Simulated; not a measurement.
# LiY (hypothetical): B_T against temperature, fitted and tested on a withheld row

System: LiY (hypothetical), 1 Y and 1 Li in the cell, space group Pm-3m. Cell as run: a = 3.682, b = 3.682, c = 3.682 Å, angles 90.0, 90.0, 90.0°, 2 atoms. From the study “How LiY (hypothetical, Pm-3m) expands on warming”.

Method: DFT PBEsol, scalar-relativistic, plane waves, PAW. Settings shared by all rows: cutoff 487.2 eV, 12×12×12 k-mesh, Methfessel-Paxton occupations, smearing width 0.2 eV, 2×2×2 q-mesh. The program's warnings: thermal expansion settings. C_P at room temperature is 96 % of the classical 3R an atom. In this metal the study includes the electrons' free energy, which adds a term that grows with temperature, so the heat capacities need not level off at 3R.

Quasi-harmonic; a, b, c are the run's own cell vectors.

Computed values, one withheld:

| temperature (K) | B_T (GPa) |
| --- | --- |
| 0 | 31.70 |
| 50 | 31.63 |
| 100 | 31.40 |
| 150 | 31.09 |
| 200 | 30.75 |
| 250 | 30.40 |
| 298.15 | 30.05 |
| 300 | 30.03 |
| 350 | 29.66 |
| 400 | 29.29 |
| 450 | 28.92 |
| 500 | 28.54 |
| 550 | ? |
| 600 | 27.77 |
| 650 | 27.38 |

Q: Choose a law, fit it, and give the withheld B_T (temperature = 550 K).

**Law.** Once most modes are excited, both the growth of the volume and the vibrations' own part of the curvature go almost in proportion to T, so B_T is close to a straight line. Only rows from 300 K up are used. In symbols, B_T = c0 + c1 τ, τ = T/100 K, with B_T in GPa.

**Fit.** Least squares on 7 rows: the means are 4.64286 for τ and 28.7986 for the value; the sums about the means are Sxx = 9.85714 and Sxy = -7.46357. So c1 = Sxy/Sxx = -0.75717 and c0 = 28.7986 − c1 × 4.64286 = 32.314.

| temperature (K) | τ | computed | fit | computed − fit |
| --- | --- | --- | --- | --- |
| 300 | 3 | 30.03 | 30.042 | -0.012 |
| 350 | 3.5 | 29.66 | 29.664 | -0.004 |
| 400 | 4 | 29.29 | 29.285 | 0.005 |
| 450 | 4.5 | 28.92 | 28.907 | 0.013 |
| 500 | 5 | 28.54 | 28.528 | 0.012 |
| 600 | 6 | 27.77 | 27.771 | -0.001 |
| 650 | 6.5 | 27.38 | 27.392 | -0.012 |

The modulus falls by 0.757 GPa for each 100 K, 2.5 % of its value at 300 K.

**Prediction.** At temperature = 550 K, τ = 5.5, so the law predicts 28.150 GPa. The computed value is 28.15 GPa, within one unit of its last digit of the prediction. The row lies between fitted rows, so this is an interpolation. The miss is of the size of the rounding of the printed values.

Measured cost: 4.1 min on 4 threads of Arm Neoverse V2, shared host (DFPT phonons and thermal expansion, PBEsol, LiY, 2 atoms, k-mesh 12×12×12, cutoff 487.2 eV, q-mesh 2×2×2).

[Hosts, paths, dates, database ids (printed as entryN), source tags and the programs' standing remarks are cut or masked in the printed files.]

[A step with changed settings may run another functional than the one named; its input shows which.]

[Pressures of single members of a volume series are the stress at the run's cutoff; with an incomplete basis they can lie off −dE/dV of the same runs, and they are not shown converged.]
